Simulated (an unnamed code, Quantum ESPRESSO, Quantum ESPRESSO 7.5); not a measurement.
# STM maps of hBN, 4×4 cell, one N replaced by O

Wanted: constant-height and constant-current maps of hBN, 4×4 cell, one N replaced by O.

Program: Quantum ESPRESSO 7.5. Level of theory: plane-wave DFT, LDA, GBRV ultrasoft pseudopotentials (geometry and cross-check by the unnamed code with PAW datasets; geometry under PBE). Results are calculated unless marked as measured.

**1. Set-up**

The cell holds 32 atoms: 1 O, 15 N and 16 B. Cell: a = 10.048 Å, b = 10.048 Å, c = 15.000 Å, α = 90.0°, β = 90.0°, γ = 120.0°. It derives from BN. Vacuum lies along c.

Structure file:

```
O N B
1.0
    10.04800    0.00000    0.00000
    -5.02400    8.70182    0.00000
     0.00000    0.00000   15.00000
O N B
1 15 16
Cartesian
  1.2560 0.7252 7.5000
  0.0000 2.9006 7.5000
  -1.2560 5.0761 7.5000
  -2.5120 7.2515 7.5000
  3.7680 0.7252 7.5000
  2.5120 2.9006 7.5000
  1.2560 5.0761 7.5000
  0.0000 7.2515 7.5000
  6.2800 0.7252 7.5000
  5.0240 2.9006 7.5000
  3.7680 5.0761 7.5000
  2.5120 7.2515 7.5000
  8.7920 0.7252 7.5000
  7.5360 2.9006 7.5000
  6.2800 5.0761 7.5000
  5.0240 7.2515 7.5000
  0.0000 1.4503 7.5000
  -1.2560 3.6258 7.5000
  -2.5120 5.8012 7.5000
  -3.7680 7.9767 7.5000
  2.5120 1.4503 7.5000
  1.2560 3.6258 7.5000
  0.0000 5.8012 7.5000
  -1.2560 7.9767 7.5000
  5.0240 1.4503 7.5000
  3.7680 3.6258 7.5000
  2.5120 5.8012 7.5000
  1.2560 7.9767 7.5000
  7.5360 1.4503 7.5000
  6.2800 3.6258 7.5000
  5.0240 5.8012 7.5000
  3.7680 7.9767 7.5000
```

**2. Relaxation with the unnamed code**

A relaxation in the unnamed code fixes the structure of this slab for the runs on it.

Input file input.yaml:

```yaml
crystal:
  lattice:
    - [10.048, 0.0, 0.0]
    - [-5.024, 8.7018232572, 0.0]
    - [0.0, 0.0, 15.0]
  atoms:
    - { symbol: O, position: [0.1666666667, 0.0833333333, 0.5], spin: 1.0 }
    - { symbol: "N", position: [0.1666666667, 0.3333333333, 0.5] }
    - { symbol: "N", position: [0.1666666667, 0.5833333333, 0.5] }
    - { symbol: "N", position: [0.1666666667, 0.8333333333, 0.5] }
    - { symbol: "N", position: [0.4166666667, 0.0833333333, 0.5] }
    - { symbol: "N", position: [0.4166666667, 0.3333333333, 0.5] }
    - { symbol: "N", position: [0.4166666667, 0.5833333333, 0.5] }
    - { symbol: "N", position: [0.4166666667, 0.8333333333, 0.5] }
    - { symbol: "N", position: [0.6666666667, 0.0833333333, 0.5] }
    - { symbol: "N", position: [0.6666666667, 0.3333333333, 0.5] }
    - { symbol: "N", position: [0.6666666667, 0.5833333333, 0.5] }
    - { symbol: "N", position: [0.6666666667, 0.8333333333, 0.5] }
    - { symbol: "N", position: [0.9166666667, 0.0833333333, 0.5] }
    - { symbol: "N", position: [0.9166666667, 0.3333333333, 0.5] }
    - { symbol: "N", position: [0.9166666667, 0.5833333333, 0.5] }
    - { symbol: "N", position: [0.9166666667, 0.8333333333, 0.5] }
    - { symbol: B, position: [0.0833333333, 0.1666666667, 0.5] }
    - { symbol: B, position: [0.0833333333, 0.4166666667, 0.5] }
    - { symbol: B, position: [0.0833333333, 0.6666666667, 0.5] }
    - { symbol: B, position: [0.0833333333, 0.9166666667, 0.5] }
    - { symbol: B, position: [0.3333333333, 0.1666666667, 0.5] }
    - { symbol: B, position: [0.3333333333, 0.4166666667, 0.5] }
    - { symbol: B, position: [0.3333333333, 0.6666666667, 0.5] }
    - { symbol: B, position: [0.3333333333, 0.9166666667, 0.5] }
    - { symbol: B, position: [0.5833333333, 0.1666666667, 0.5] }
    - { symbol: B, position: [0.5833333333, 0.4166666667, 0.5] }
    - { symbol: B, position: [0.5833333333, 0.6666666667, 0.5] }
    - { symbol: B, position: [0.5833333333, 0.9166666667, 0.5] }
    - { symbol: B, position: [0.8333333333, 0.1666666667, 0.5] }
    - { symbol: B, position: [0.8333333333, 0.4166666667, 0.5] }
    - { symbol: B, position: [0.8333333333, 0.6666666667, 0.5] }
    - { symbol: B, position: [0.8333333333, 0.9166666667, 0.5] }
magnetization:
  spin_polarized: true
kpoints:
  mp_grid: { grid: [3, 3, 1] }
hamiltonian:
  xc: pbe
scf:
  occupations: { method: fermi_dirac, width: 0.05 }
  convergence: { dr2_threshold: 1.0e-08 }
relax:
  f_tol: 0.02
output:
  write_potential: true
  write_density: true
  volumetric_format: npy
```

Run with:

```sh
dft run input.yaml --threads 8 --pin off --max-ram 16384MiB --backend cpu --events-out ev --progress --plain --runs-dir out
```

Numbers of over 12 decimals in the logs are rounded to 6 here.

The program printed:

```text
Engine: dft, aarch64-unknown-linux-gnu
Pseudopotentials: kind: paw
Pseudopotential: O, paw, valence charge 6, recommended cutoff 420 eV (normal), O.paw
Pseudopotential: N, paw, valence charge 5, recommended cutoff 420 eV (normal), N.paw
Pseudopotential: B, paw, valence charge 3, recommended cutoff 420 eV (normal), B.paw
Functional definition: PBE
  parameter kappa = 0.804
  parameter beta = 0.066725
  exchange = pbe_x(kappa = kappa, mu = beta*pi^2/3)
  correlation = pbe_c(beta = beta)
Crystal: 32 atoms, lattice volume = 1311.539 Å³
Basis set: ecut = 420 eV, 25599 PW (Γ), exchange–correlation on 144×144×216 points (8 copies of the dense FFT grid, shifted against one another)
Bands: 97, of which v1, the nominal top of the filled ones, is band 65 counted from 1 (64 counted from 0)
Symmetry: 12 space group operations
Space group: P-6m2 (ITA 187), of the structure as read, at distance tolerance 1.1e-4 Å
Magnetic group: BNS 187.209 (UNI 1439), of the structure as read, at distance tolerance 1.1e-4 Å
k-points: 3 of 9 (time reversal used)
Non-local potential: O, projectors of the file, l = 0: 2, l = 1: 2, l = 2: 1
Non-local potential: N, projectors of the file, l = 0: 2, l = 1: 2, l = 2: 1
Non-local potential: B, projectors of the file, l = 0: 2, l = 1: 2, l = 2: 1
PAW form: soft (Blöchl's): semilocal exchange-correlation on the pseudo side does not see the compensation charge
PAW one-centre angular grid: O, 110 points (default); XC on 64 Gauss nodes
PAW one-centre angular grid: N, 110 points (default); XC on 64 Gauss nodes
PAW one-centre angular grid: B, 110 points (default); XC on 64 Gauss nodes
Initial density: superposition of atomic densities (neutral atoms: chi_scale 0, normalization atom)
Starting moments: Σ|m| = 1 μB on 1 of 32 sites
Initial wavefunctions: pseudopotential atomic-orbital guess
Functional: x = pbe(κ = 0.804, μ = 0.219515), c = pbe(β = 0.066725)
SCF iter   1: F=—  HF=-8886.535546 eV  |F-HF|=—  |Δ(HF+E_count)|=         —  Δρ=3.97e-2 (↑3.82e-2 ↓3.97e-2)  dr2=8.24e1  dr2_m=6.81e-1  M=0.095 μB ∫|m|=0.257 μB  β_m=0.30  ethr=3.10e-3  ⟨swp⟩=8.3  Hψ=3217  notcnv=0  defer=47
preconditioner: auto → LDOS  [metal: Δε(μ)=0.023 eV  Ē_g=14.016 eV  σ=0.050 eV  W_gap=0.12  n_scr=134 (ndim 8)  ℏωp=10.1 eV  f_vac=0.695  D(μ)=13.84/eV (n_scr^D=54)]
spin=Collinear: LDOS preconditioning applied to the charge; magnetization (m = ρ↑ − ρ↓) channel mixes plain (no charge-response kernel on spin).
SCF iter   2: F=—  HF=-8865.448489 eV  |F-HF|=—  |Δ(HF+E_count)|=    2.11e1  Δρ=2.08e-2 (↑1.96e-2 ↓2.08e-2)  dr2=2.32e1  dr2_m=3.68e-1  M=0.151 μB ∫|m|=0.258 μB  β_m=0.30  ethr=3.10e-3  ⟨swp⟩=4.8  Hψ=1205  notcnv=0  defer=116
SCF iter   3: F=—  HF=-8858.171320 eV  |F-HF|=—  |Δ(HF+E_count)|=    7.28e0  Δρ=9.96e-3 (↑9.61e-3 ↓9.96e-3)  dr2=3.01e0  dr2_m=2.01e-1  M=0.195 μB ∫|m|=0.270 μB  β_m=0.30  ethr=3.10e-3  ⟨swp⟩=9.0  Hψ=1513  notcnv=0  defer=117
SCF iter   4: F=—  HF=-8857.719951 eV  |F-HF|=—  |Δ(HF+E_count)|=   4.51e-1  Δρ=3.73e-3 (↑3.73e-3 ↓3.56e-3)  dr2=2.66e-1  dr2_m=1.10e-1  M=0.215 μB ∫|m|=0.268 μB  β_m=0.30  ethr=2.34e-3  ⟨swp⟩=5.7  Hψ=1124  notcnv=0  defer=110
SCF iter   5: F=—  HF=-8857.807670 eV  |F-HF|=—  |Δ(HF+E_count)|=   8.77e-2  Δρ=2.92e-3 (↑2.92e-3 ↓2.71e-3)  dr2=1.31e-1  dr2_m=6.23e-2  M=0.250 μB ∫|m|=0.290 μB  β_m=0.30  ethr=2.07e-4  ⟨swp⟩=5.5  Hψ=840  notcnv=0  defer=107
SCF iter   6: F=—  HF=-8857.901743 eV  |F-HF|=—  |Δ(HF+E_count)|=   9.41e-2  Δρ=1.87e-3 (↑1.78e-3 ↓1.87e-3)  dr2=4.60e-2  dr2_m=3.52e-2  M=0.290 μB ∫|m|=0.325 μB  β_m=0.30  ethr=1.02e-4  ⟨swp⟩=6.7  Hψ=1159  notcnv=0  defer=102
SCF iter   7: F=—  HF=-8857.909355 eV  |F-HF|=—  |Δ(HF+E_count)|=   7.61e-3  Δρ=1.42e-3 (↑1.37e-3 ↓1.42e-3)  dr2=2.98e-2  dr2_m=2.04e-2  M=0.337 μB ∫|m|=0.373 μB  β_m=0.30  ethr=3.56e-5  ⟨swp⟩=5.2  Hψ=995  notcnv=0  defer=102
Mixer restart at iter 7: flushing history
spin-set hold released at iteration 7 (site moments contracting): the magnetisation degrees of freedom join the quasi-Newton model from the next iteration; the mixer history was flushed
SCF iter   8: F=—  HF=-8857.914243 eV  |F-HF|=—  |Δ(HF+E_count)|=   4.89e-3  Δρ=1.13e-3 (↑1.05e-3 ↓1.13e-3)  dr2=2.47e-2  dr2_m=1.22e-2  M=0.404 μB ∫|m|=0.440 μB  β_m=0.64  ethr=2.31e-5  ⟨swp⟩=1.8  Hψ=504  notcnv=0  defer=102
SCF iter   9: F=—  HF=-8857.931944 eV  |F-HF|=—  |Δ(HF+E_count)|=   1.77e-2  Δρ=6.75e-4 (↑4.39e-4 ↓6.75e-4)  dr2=6.09e-3  dr2_m=3.43e-3  M=0.791 μB ∫|m|=0.859 μB  β_m=0.82  ethr=1.92e-5  ⟨swp⟩=2.5  Hψ=955  notcnv=0  defer=102
SCF iter  10: F=—  HF=-8857.948354 eV  |F-HF|=—  |Δ(HF+E_count)|=   1.64e-2  Δρ=3.90e-4 (↑3.90e-4 ↓3.20e-4)  dr2=1.32e-3  dr2_m=1.34e-3  M=0.961 μB ∫|m|=1.101 μB  β_m=0.91  ethr=4.72e-6  ⟨swp⟩=2.8  Hψ=989  notcnv=0  defer=102
SCF iter  11: F=—  HF=-8857.953197 eV  |F-HF|=—  |Δ(HF+E_count)|=   4.84e-3  Δρ=1.43e-4 (↑1.36e-4 ↓1.43e-4)  dr2=7.52e-4  dr2_m=1.50e-4  M=0.987 μB ∫|m|=1.189 μB  β_m=0.96  ethr=1.02e-6  ⟨swp⟩=3.3  Hψ=1214  notcnv=0  defer=102
SCF iter  12: F=—  HF=-8857.953141 eV  |F-HF|=—  |Δ(HF+E_count)|=   5.56e-5  Δρ=1.52e-4 (↑1.52e-4 ↓1.07e-4)  dr2=5.41e-4  dr2_m=1.09e-4  M=0.984 μB ∫|m|=1.180 μB  β_m=0.77  ethr=5.83e-7  ⟨swp⟩=2.2  Hψ=936  notcnv=0  defer=102
SCF iter  13: F=—  HF=-8857.953048 eV  |F-HF|=—  |Δ(HF+E_count)|=   9.31e-5  Δρ=1.17e-4 (↑1.17e-4 ↓8.05e-5)  dr2=8.07e-5  dr2_m=1.15e-4  M=0.984 μB ∫|m|=1.180 μB  β_m=0.81  ethr=4.20e-7  ⟨swp⟩=2.2  Hψ=902  notcnv=0  defer=102
SCF iter  14: F=—  HF=-8857.953351 eV  |F-HF|=—  |Δ(HF+E_count)|=   3.03e-4  Δρ=6.93e-5 (↑6.93e-5 ↓4.07e-5)  dr2=5.90e-5  dr2_m=3.38e-5  M=0.987 μB ∫|m|=1.193 μB  β_m=0.90  ethr=6.25e-8  ⟨swp⟩=2.8  Hψ=1013  notcnv=0  defer=102
SCF iter  15: F=—  HF=-8857.953163 eV  |F-HF|=—  |Δ(HF+E_count)|=   1.89e-4  Δρ=3.17e-5 (↑3.17e-5 ↓2.12e-5)  dr2=1.84e-5  dr2_m=5.96e-6  M=0.990 μB ∫|m|=1.202 μB  β_m=0.88  ethr=4.58e-8  ⟨swp⟩=3.5  Hψ=1045  notcnv=0  defer=102
SCF iter  16: F=—  HF=-8857.953185 eV  |F-HF|=—  |Δ(HF+E_count)|=   2.27e-5  Δρ=1.38e-5 (↑1.38e-5 ↓1.16e-5)  dr2=4.99e-6  dr2_m=1.31e-6  M=0.991 μB ∫|m|=1.205 μB  β_m=0.94  ethr=1.43e-8  ⟨swp⟩=3.3  Hψ=951  notcnv=0  defer=102
SCF iter  17: F=—  HF=-8857.953127 eV  |F-HF|=—  |Δ(HF+E_count)|=   5.89e-5  Δρ=6.07e-6 (↑6.07e-6 ↓5.64e-6)  dr2=1.27e-6  dr2_m=1.63e-7  M=0.991 μB ∫|m|=1.209 μB  β_m=0.84  ethr=3.87e-9  ⟨swp⟩=3.0  Hψ=1024  notcnv=0  defer=102
SCF iter  18: F=—  HF=-8857.953129 eV  |F-HF|=—  |Δ(HF+E_count)|=   2.34e-6  Δρ=2.10e-6 (↑2.10e-6 ↓1.45e-6)  dr2=1.36e-7  dr2_m=9.61e-9  M=0.991 μB ∫|m|=1.208 μB  β_m=0.78  ethr=9.83e-10  ⟨swp⟩=4.3  Hψ=1037  notcnv=0  defer=102
[...]
SCF iter   6: F=—  HF=-8858.143343 eV  |F-HF|=—  |Δ(HF+E_count)|=   7.15e-7  Δρ=7.39e-7 (↑5.57e-7 ↓7.39e-7)  dr2=3.52e-8  dr2_m=2.18e-9  M=0.973 μB ∫|m|=1.248 μB  β_m=0.79  ethr=1.02e-10  ⟨swp⟩=4.7  Hψ=947  notcnv=0  defer=97
SCF iter   7: F=-8858.143343 eV  HF=-8858.143343 eV  |F-HF|=8.23e-8  |Δ(HF+E_count)|=   3.36e-7  Δρ=2.49e-7 (↑2.37e-7 ↓2.49e-7)  dr2=6.48e-9  dr2_m=9.04e-11  M=0.973 μB ∫|m|=1.248 μB  ethr=7.75e-12  ⟨swp⟩=9.3  Hψ=3362  notcnv=0
SCF 5 converged in 7 iterations: F = -8858.143343 eV  dr2 = 6.48e-9
relax step   5: F+E_penalty+E_count = -8858.14334323 eV  Δ(F+E_penalty+E_count) = -1.699e-4 eV  max|allowed force component| = 2.869e-3 eV/Å  Δτ_max = 0.0010 Å  (7 SCF iters, accepted)
NSCF: frozen V_eff on 3 k-points
the search or the solves at the SCF's close may have found levels that the self-consistency loop had missed (the run counts none). By its estimate they hold under 1e-12 electrons; where the run keeps them, the occupations were computed again with them
the band table was solved once a step of the walk had ended and its energy, with any forces and stress, was formed, with the checks that follow a solve (4660 applications of the Hamiltonian). They found nothing against the state; the energy, forces and stress were not computed again (output.eigenvalues in the input reference)
WARN: The output density's exchange-correlation potential varies sharply where the density is thin. Do not read a vacuum level from v_tot or v_xc, or from such a field of the output density. On a cell that repeats whose density bears no net charge and no dipole along the vacuum's axis use v_es (v_loc + v_h of the components); under efield.dipole_correction with no amplitude use v_es + v_field, which holds any externa [...]
SCF converged after 7 iterations
Magnetization: 0.9730 μB (64.9865 up, 64.0135 down)
Absolute magnetization: 1.2485 μB (∫|ρ↑−ρ↓|, with the PAW one-centre terms)
Spin contamination: 0.0063 ħ² per cell (⟨S²⟩ above its minimum at these occupations)
Per-site moments (μB) at R_I (Å): [(0.019113, 0.617855), (-0.00943925, 0.586815), (-0.00426928, 0.597187), (-0.00943925, 0.586815), (-0.00943925, 0.586815), (-0.00943925, 0.586815), (-0.00958866, 0.593886), (-0.00958866, 0.593886), (-0.00426928, 0.597187), (-0.0022209, 0.597605), (-0.00426928, 0.597187), (-0.00958866, 0.593886), (-0.00943925, 0.586815), (-0.0022209, 0.597605), (-0.0022209, 0.597605), (-0.00943925, 0. [...]
Free energy (F): -8858.143343 eV
Harris-Foulkes:  -8858.143343 eV  (|F-HF|=8.23e-8)
Internal energy: -8858.073845 eV  (E = F + TS)
E sigma→0 (E₀):  -8858.108594 eV
Entropy (-TS):   -0.069498 eV (-2.172 meV/atom)
Fermi energy:    0.941145 eV
--- Per-component energies (eV) ---
  E_band       = -1401.028761
  E_kinetic    = 2968.955441
  E_local      = -38147.477046  (includes V_loc(G=0)·N_el)
  E_nonlocal   = 924.656527
  E_hartree    = 17537.594915
  E_xc         = -1483.898026
  E_vxc        = -1841.299996  (∫ρ·V_xc dr)
  E_paw        = -3338.977902  (= ΣΔE_a)
  E_vpaw       = -381.065010  (= ΣTr[D̂ρ^β])
  E_aug_tail   = 0.004037  (compensation charges beyond the density's cutoff)
  E_ewald      = 12681.068209
  E_smearing   = -0.069498  (= −TS)
  E_closure    = -0.000000  (closes the sum)
  Σ components = -8858.143343   (vs F -8858.143343, Δ=0.00e0)
--- Forces (eV/Å), atoms counted from 1 ---
  atom   1  O      0.00000000     0.00000000     0.00000000
  atom   2  N      0.00080530     0.00129965     0.00000000
  atom   3  N     -0.00105496    -0.00060908     0.00000000
  atom   4  N      0.00152817     0.00004758     0.00000000
  atom   5  N      0.00072288    -0.00134723     0.00000000
  atom   6  N     -0.00080530     0.00129965     0.00000000
  atom   7  N      0.00000000     0.00164228     0.00000000
  atom   8  N      0.00142226    -0.00082114     0.00000000
  atom   9  N      0.00000000     0.00121816     0.00000000
  atom  10  N      0.00213710     0.00123385     0.00000000
  atom  11  N      0.00105496    -0.00060908     0.00000000
  atom  12  N     -0.00142226    -0.00082114     0.00000000
  atom  13  N     -0.00072288    -0.00134723     0.00000000
  atom  14  N     -0.00213710     0.00123385     0.00000000
  atom  15  N      0.00000000    -0.00246771     0.00000000
  atom  16  N     -0.00152817     0.00004758     0.00000000
  atom  17  B      0.00077272    -0.00044613     0.00000000
  atom  18  B     -0.00110443     0.00126868     0.00000000
  atom  19  B      0.00054649    -0.00159081     0.00000000
  atom  20  B      0.00000000     0.00089226     0.00000000
  atom  21  B     -0.00077272    -0.00044613     0.00000000
  atom  22  B      0.00000000    -0.00230648     0.00000000
  atom  23  B      0.00248506     0.00143475     0.00000000
  atom  24  B     -0.00199747     0.00115324     0.00000000
  atom  25  B      0.00165092     0.00032213     0.00000000
  atom  26  B      0.00110443     0.00126868     0.00000000
  atom  27  B     -0.00248506     0.00143475     0.00000000
  atom  28  B      0.00000000    -0.00286950     0.00000000
  atom  29  B     -0.00165092     0.00032213     0.00000000
  atom  30  B      0.00000000    -0.00000000     0.00000000
  atom  31  B     -0.00054649    -0.00159081     0.00000000
  atom  32  B      0.00199747     0.00115324     0.00000000
  max |Σ_I F_I| component: 4.97e-17 eV/Å
--- Band table (eV; the first three rows and the last of 6) ---
  k-point 0 ↑: bands = [... 61 lower, -4.4553, -4.4553, -4.4513, 0.7889, 0.9489, 1.0398, 1.0398, 1.6636, ... 28 higher]
  k-point 1 ↑: bands = [... 61 lower, -4.4962, -4.0451, -3.9156, 0.9263, 1.0826, 1.1237, 1.1687, 1.3518, ... 28 higher]
  k-point 2 ↑: bands = [... 61 lower, -4.1444, -4.0515, -3.6803, 0.8984, 0.9172, 0.9859, 1.2142, 1.4437, ... 28 higher]
  k-point 2 ↓: bands = [... 61 lower, -4.1176, -4.0488, -3.6841, 1.1786, 1.2386, 1.2824, 1.3455, 1.5950, ... 28 higher]
--- Relaxed structure (5 steps of the walk, 5 accepted, 0 SCFs on fresh bases) ---
  F+E_penalty+E_count = -8858.14334323 eV   max|allowed force component| = 2.869e-3 eV/Å
  atoms:
    - { symbol: O, position: [0.166667, 0.083333, 0.5] }
    - { symbol: N, position: [0.166970, 0.332789, 0.5] }
    - { symbol: N, position: [0.166756, 0.583378, 0.5] }
    - { symbol: N, position: [0.166970, 0.834181, 0.5] }
    - { symbol: N, position: [0.415819, 0.083030, 0.5] }
    - { symbol: N, position: [0.415819, 0.332789, 0.5] }
    - { symbol: N, position: [0.416745, 0.583490, 0.5] }
    - { symbol: N, position: [0.416745, 0.833255, 0.5] }
    - { symbol: N, position: [0.666622, 0.083244, 0.5] }
    - { symbol: N, position: [0.666546, 0.333273, 0.5] }
    - { symbol: N, position: [0.666622, 0.583378, 0.5] }
    - { symbol: N, position: [0.666510, 0.833255, 0.5] }
    - { symbol: N, position: [0.917211, 0.083030, 0.5] }
    - { symbol: N, position: [0.916727, 0.333273, 0.5] }
    - { symbol: N, position: [0.916727, 0.583454, 0.5] }
    - { symbol: N, position: [0.917211, 0.834181, 0.5] }
    - { symbol: B, position: [0.080603, 0.169397, 0.5] }
    - { symbol: B, position: [0.083213, 0.417008, 0.5] }
    - { symbol: B, position: [0.083213, 0.666205, 0.5] }
    - { symbol: B, position: [0.080603, 0.911205, 0.5] }
    - { symbol: B, position: [0.338795, 0.169397, 0.5] }
    - { symbol: B, position: [0.334020, 0.418039, 0.5] }
    - { symbol: B, position: [0.333821, 0.666910, 0.5] }
    - { symbol: B, position: [0.334020, 0.915980, 0.5] }
    - { symbol: B, position: [0.583795, 0.166787, 0.5] }
    - { symbol: B, position: [0.583795, 0.417008, 0.5] }
    - { symbol: B, position: [0.583090, 0.666910, 0.5] }
    - { symbol: B, position: [0.583090, 0.916179, 0.5] }
    - { symbol: B, position: [0.832992, 0.166787, 0.5] }
    - { symbol: B, position: [0.833333, 0.416667, 0.5] }
    - { symbol: B, position: [0.832992, 0.666205, 0.5] }
    - { symbol: B, position: [0.831961, 0.915980, 0.5] }
```

The job ended after 77 s (8 threads of Arm Neoverse V1, shared host; peak memory 3.6 GiB).

Relaxation path:

```tsv
step	energy less that of the first step (eV)	largest force component (eV/Å)
1	0.0000	2.1546
2	-0.1196	1.2988
3	-0.1862	0.2064
4	-0.1900	0.0506
5	-0.1902	0.0029
```

Forces are held to the 12 operations that the run works with; a distortion that breaks them can't arise in this run.

The atoms that moved most (Å):

```tsv
atom	dx	dy	dz	length
B17	-0.041	0.024	0.000	0.048
B20	0.000	-0.048	0.000	0.048
B21	0.041	0.024	0.000	0.048
B32	-0.010	-0.006	0.000	0.012
B22	0.000	0.012	0.000	0.012
B24	0.010	-0.006	0.000	0.012
N13	0.007	-0.003	0.000	0.007
N2	0.006	-0.005	0.000	0.007
```

The relaxation lowers the energy by 6 meV an atom.

This step gave:

| Item | Value |
| --- | --- |
| free energy | -8858.1433 eV |
| energy at zero smearing | -8858.1086 eV |
| smearing term TS | 0.06950 eV |
| Fermi energy | 0.9411 eV |
| magnetization | 0.9730 μB |
| absolute magnetization | 1.249 μB |
| symmetry operations | 12 |

[end of part 1 of 6]

[Logs are printed without paths, hosts, clocks, repeated set-up lines and the standing remarks that a program may print on its own settings, such as how far it seeks lower states.]

[Hosts, paths, dates, database ids (printed as entryN), source tags and the programs' standing remarks are cut or masked in the printed files.]

[Maps of the electrostatic potential energy from the unnamed code leave out the sawtooth potential of an applied field or a dipole correction, so their vacuum need not be flat; planar profiles and work functions include it.]
